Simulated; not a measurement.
Computed results, one entry a study.

**Rb2MoF6 (started from the K2PtCl6 type) (Fm-3m): Hubbard U and Hund's J by constrained RPA**

It takes space group Fm-3m (No. 225, cubic). Conventional cell: a = 8.660 Å, b = 8.660 Å, c = 8.660 Å, α = 90.00°, β = 90.00°, γ = 90.00°. Nearest to Rb lie 12 F at 3.07 Å. Nearest to Mo lie 6 F at 1.95 Å. Nearest to F lie 1 Mo at 1.95 Å and 4 Rb at 3.07 Å. Farther neighbours and most contacts between anions are not listed.

```
Rb Mo F
1.0
     4.32996    0.00000    4.32996
     4.32996    4.32996    0.00000
     0.00000    4.32996    4.32996
Rb Mo F
2 1 6
Direct
  0.25000 0.25000 0.25000
  0.75000 0.75000 0.75000
  0.00000 0.00000 0.00000
  0.22534 0.22534 0.77466
  0.77466 0.77466 0.22534
  0.22534 0.77466 0.22534
  0.77466 0.22534 0.77466
  0.77466 0.22534 0.22534
  0.22534 0.77466 0.77466
```

```yaml
method: DFT, PBEsol, plane waves, PAW (and 1 further level or step)
program: unnamed code
settings_of_one_run: cutoff 420 eV, 8×8×8 k-mesh, smearing width 0.08 eV, default PAW, coordination {"Mo": "octahedral"}, magnetic state non-magnetic by constraint
cost: 2 runs, 2 min in all on 4 threads of Arm Neoverse V1, shared host (the runs of this entry)
notes: The structure was built from a prototype and need not be the compound’s stable phase. This run has no spin polarisation, although Mo can carry a moment. The structure was relaxed with PBEsol. The structure type comes from a generator and need not be one that this composition takes. Limits: no spin-orbit coupling. The bands cross the Fermi level under this constraint, which need not be the crystal’s state: magnetic order, correlation or a lattice distortion may open a gap.
mo_t2g: U 5.76 eV, U′ 5.01 eV, J 0.34 eV, bare V 12.9 eV
method: constrained RPA on non-magnetic PBEsol, 4×4×4 mesh, static; search for lower states off
```

For Mo t2g, screening cuts the on-site interaction from 12.93 eV to 5.76 eV (45 %), while J goes only from 0.47 eV to 0.34 eV: the monopole is screened far more than the multipoles. U − 2J differs from U′ by +0.07 eV, so the Kanamori relation holds well.

[Paths, hosts, dates, memory and timing lines, banners, echoed tables and standing remarks are left out of the program output.]

[Logs are printed without paths, hosts, clocks, repeated set-up lines and the standing remarks that a program may print on its own settings, such as how far it seeks lower states.]

[Runs of the session that timed out or met a known fault of the program may be left out.]

[Hosts, paths, dates, database ids (printed as entryN), source tags and the programs' standing remarks are cut or masked in the printed files.]
